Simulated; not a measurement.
# Os on Al(111), three quarters in the top layer, both faces: core shifts and d bands, part 3 of 3

Wanted: the photoemission signature of Os on Al(111), three quarters in the top layer, both faces. Spin–orbit coupling is left out of the bands throughout.

DFT, PBE, plane-wave PAW, default files, scalar-relativistic (the session's first sound run).

So far, work function, upper face (eV): step 2 (the clean face) 4.09; step 3 (relaxation) 4.75; step 4 (bands by layer) 4.75.

## (6) With RPBE

This step: DFT, RPBE, plane-wave PAW, default files, scalar-relativistic.

The run is repeated with RPBE on the same cell, to see how much the levels hang on the functional.

Input file input.yaml:

```yaml
crystal:
  lattice:
    - [5.713422792, 0.0, 0.0]
    - [2.856711396, 4.9479692804, 0.0]
    - [0.0, 0.0, 23.3299803501]
  atoms:
    - { symbol: Os, position: [-0.0331165542, 0.0163350978, 0.6815346464] }
    - { symbol: Os, position: [0.5167814564, 0.0163350978, 0.6815346464] }
    - { symbol: Os, position: [0.0247709668, 0.4504580665, 0.6805251622] }
    - { symbol: Al, position: [0.477247353, 0.5455052939, 0.6982194498] }
    - { symbol: Al, position: [0.8232593427, 0.3370906628, 0.5963459434] }
    - { symbol: Al, position: [0.3396499945, 0.3370906628, 0.5963459434] }
    - { symbol: Al, position: [0.8444383783, 0.8111232434, 0.5986680179] }
    - { symbol: Al, position: [0.3288246471, 0.8423507058, 0.5991220924] }
    - { symbol: Al, position: [0.1666666667, 0.1666666667, 0.5] }
    - { symbol: Al, position: [0.6666666667, 0.1666666667, 0.5] }
    - { symbol: Al, position: [0.1666666667, 0.6666666667, 0.5] }
    - { symbol: Al, position: [0.6666666667, 0.6666666667, 0.5] }
    - { symbol: Al, position: [0.0100739907, -0.0037573295, 0.4036540566] }
    - { symbol: Al, position: [0.4936833388, -0.0037573295, 0.4036540566] }
    - { symbol: Al, position: [-0.011105045, 0.52221009, 0.4013319821] }
    - { symbol: Al, position: [0.5045086862, 0.4909826276, 0.4008779076] }
    - { symbol: Os, position: [0.8664498875, 0.3169982356, 0.3184653536] }
    - { symbol: Os, position: [0.3165518769, 0.3169982356, 0.3184653536] }
    - { symbol: Os, position: [0.8085623666, 0.8828752668, 0.3194748378] }
    - { symbol: Al, position: [0.3560859803, 0.7878280394, 0.3017805502] }
kpoints:
  mp_grid: { grid: [12, 12, 1] }
scf:
  occupations: { method: fermi_dirac, width: 0.05 }
  n_extra_bands: 19
hamiltonian:
  xc: rpbe
  pseudopotentials: { kind: paw }
output:
  forces: true
  write_potential: true
  volumetric_format: []
  eigenstates:
    kpoints:
      - [0.33333333, -0.33333333, 0.0]
      - [0.25, -0.375, 0.0]
      - [0.16666667, -0.41666667, 0.0]
      - [0.08333333, -0.45833333, 0.0]
      - [0.0, 0.5, 0.0]
      - [-0.08333333, 0.45833333, 0.0]
      # [... 29 more points ...]
      - [0.25, 0.5, 0.0]
      - [0.29166667, -0.41666667, 0.0]
    e_range: [-8.0, 4.0]
    unfold:
      supercell_matrix: [[2, 0, 0], [0, 2, 0], [0, 0, 1]]
      layers:
        axis: 3
        edges: [0.130327, 0.42774, 0.42784, 0.574241, 0.574341, 0.869671]
```

Started as:

```
$ dft run input.yaml --threads 4 --pin off --max-ram 14336MiB --backend cpu --events-out ev --progress --plain --runs-dir out
```

Wall time 1.8 min (4 threads of Arm Neoverse V1, shared host); peak memory 2.7 GiB.

Numbers from this step:

```
free energy               : -75946.5255 eV
energy at zero smearing   : -75946.4590 eV
smearing term TS          : 0.1331 eV
Fermi energy              : 3.594 eV
symmetry operations       : 4
work function, upper face : 4.626 eV
work function, lower face : 4.626 eV
```

A(k,E), total over k along the path and E. Zero: Fermi level.

Ten even steps from '0' (0.05 eV⁻¹) to '9' (3.35 eV⁻¹), each cell a mean:
```
343343410000000001321221233433
533445521111111111233346554445
233444222111111113332344444432
223534312310001232334321133322
343234332343223322223322223233
332354334454444433344333333433
344663333457887666675555655633
544533444456875555455679864565
456322333356555333336655565444
777643333454445543355455545566
899776656642223565455532244688
887765456533333445645543346789
777764454333333344444455666566
974355532222222223344444444679
977545432111111123334444455689
653322323321112232233565556886
133231121233333211222247889521
013212021011111112113236652100
002201212210100121131243210000
000320210121012211211320000000
000132021012332002103210000000
000022102100000031032100000000
```
Columns: k along the path (Å⁻¹) from 0 to 3.47; rows upwards: E (eV) from -7.7 to 3.49.

Peaks of A(k,E) at the labelled points: for each region the eleven nearest the zero at most, each over 6 % of that point's highest, less those above the energy where the solved bands run out; weight and spread sum the levels within three half widths or 0.3 eV, so near peaks share levels. Peaks of the spectral function, the first 40 of 96 rows:

```csv
point,weight on,E (eV),A (1/eV),weight near the peak,rms spread of levels (eV)
K,total,-4.12,3.969,2.874,0.2
K,total,-3.24,4.57,2.94,0.189
K,total,-2.22,4.13,2.959,0.187
K,total,-1.2,2.85,1.956,0.21
K,total,-0.22,2.589,1.536,0.147
K,total,0.68,1.566,1.311,0.239
K,total,1.1,1.414,1.309,0.289
K,total,1.46,1.165,0.766,0.183
K,total,2.02,0.977,0.391,0.163
K,total,2.68,2.537,1.555,0.143
K,total,3.16,1.284,0.949,0.231
K,top,-4.12,1.718,1.262,0.2
K,top,-3.24,1.52,1.072,0.21
K,top,-2.24,1.307,0.894,0.19
K,top,-1.18,1.163,0.762,0.204
K,top,-0.2,0.87,0.518,0.155
K,top,0.68,0.547,0.463,0.236
K,top,1.06,0.476,0.417,0.272
K,top,1.46,0.327,0.213,0.186
K,top,2.02,0.337,0.138,0.162
K,top,2.68,0.918,0.556,0.139
K,top,3.16,0.467,0.351,0.241
K,middle,-4.12,0.521,0.341,0.197
K,middle,-3.26,1.509,0.784,0.114
K,middle,-2.18,1.584,1.161,0.181
K,middle,-1.34,0.804,0.461,0.196
K,middle,-0.24,0.846,0.487,0.13
K,middle,0.7,0.461,0.376,0.245
K,middle,1.12,0.467,0.464,0.304
K,middle,1.46,0.501,0.332,0.177
K,middle,2.02,0.298,0.113,0.167
K,middle,2.68,0.692,0.439,0.151
Γ,total,-3.96,0.486,0.373,0.282
Γ,total,-3.4,0.812,0.777,0.219
Γ,total,-3.06,1.349,1.032,0.241
Γ,total,-2.82,1.192,1.019,0.244
Γ,total,-2.38,1.521,0.949,0.193
Γ,total,-1.52,1.556,0.981,0.172
Γ,total,-0.96,2.05,1.243,0.207
Γ,total,-0.32,3.783,2.922,0.207
```

From the Fermi level. Table of planar mean, electrostatic potential by z:

z (Å), planar mean, electrostatic potential (eV) and a bar from the least value:
```
      0.0        4.6 ##############################
      0.5        4.6 ##############################
      1.0        4.6 ##############################
      1.5        4.6 ##############################
      2.0        4.6 ##############################
      2.5        4.6 ##############################
      3.0        4.6 ##############################
      3.5        4.6 ##############################
      4.0        4.6 ##############################
      4.5        4.6 ##############################
      5.0        4.5 ##############################
      5.5        4.0 #############################
      6.0        2.5 ###########################
      6.5       -2.5 ####################
      7.0      -12.1 ######
      7.5      -15.9 
      8.0       -8.7 ###########
      8.5       -3.0 ###################
      9.0       -6.5 ##############
      9.5       -7.4 ############
     10.0       -5.2 ################
     10.5       -0.9 ######################
     11.0       -4.5 #################
     11.5       -7.4 ############
     12.0       -7.0 #############
     12.5       -2.6 ###################
     13.0       -1.7 #####################
     13.5       -6.6 ##############
     14.0       -7.3 #############
     14.5       -5.5 ###############
     15.0       -3.5 ##################
     15.5      -12.0 ######
     16.0      -15.9 
     16.5       -8.8 ##########
     17.0       -0.2 #######################
     17.5        3.3 ############################
     18.0        4.2 #############################
     18.5        4.5 ##############################
     19.0        4.6 ##############################
     19.5        4.6 ##############################
     20.0        4.6 ##############################
     20.5        4.6 ##############################
     21.0        4.6 ##############################
     21.5        4.6 ##############################
     22.0        4.6 ##############################
     22.5        4.6 ##############################
     23.0        4.6 ##############################
```

Levels are drawn here with a half width of 0.15 eV, so heights of A(k,E) don't compare between steps with other widths.

Side by side:

```csv
quantity,this run,base run,difference
"work function, upper face (eV)",4.6262,4.7523,-0.126
"work function, lower face (eV)",4.6262,4.7523,-0.126
```

One result that differs is the work function, upper face, 4.63 eV against 4.75 eV.

## (7) Results

| Property | Result |
| --- | --- |
| work function | 4.75 eV |
| change from the clean face | +0.66 eV |
| Os 5d centre of the filled part above −10 eV, from the plotted curve, layer 1 | -2.49 eV |
| Os core shifts among the listed atoms, from the last listed one | +0.00 to +0.11 eV |
| Al core shifts among the listed atoms, from the last listed one | -0.08 to +0.39 eV |

The Fermi level of Os on Al(111), three quarters in the top layer, both faces lies 4.75 eV below the vacuum, a change of +0.66 eV from the clean face. Only the strongest levels a point were stored, too few to count surface states. Core shifts: Os +0.00 to +0.11 eV; Al -0.08 to +0.39 eV. Among the sites run, the most bound Al 2p level is that of Al4 (layer 1), bonded to 6 Os and 3 Al; the least bound, 0.47 eV shallower, that of Al5 (layer 2), bonded to 10 Al and 2 Os. At 21.2 eV the valence spectrum has its highest listed peaks within 10.8 eV at 0.3 eV (Os 5d) and 1.9 eV (Os 5d). At 1486.7 eV the valence spectrum has its highest listed peaks within 12.4 eV at 0.3 eV (Os 5d) and 1.9 eV (Os 5d). The shell named is the one with most of the intensity, cross sections included, not always the one with most states there. With RPBE, the work function moves from 4.75 to 4.63 eV. Spin–orbit coupling is left out, which matters for the heavy atoms here. The slab's own atoms span 9.2 Å, so bulk bands appear as a few quantum-well levels, and states of the two faces can mix.

[Logs are printed without paths, hosts, clocks, repeated set-up lines and the standing remarks that a program may print on its own settings, such as how far it seeks lower states.]

[Hosts, paths, dates, database ids (printed as entryN), source tags and the programs' standing remarks are cut or masked in the printed files.]

[Maps of the electrostatic potential energy from the program leave out the sawtooth potential of an applied field or a dipole correction, so their vacuum need not be flat; work functions include it.]
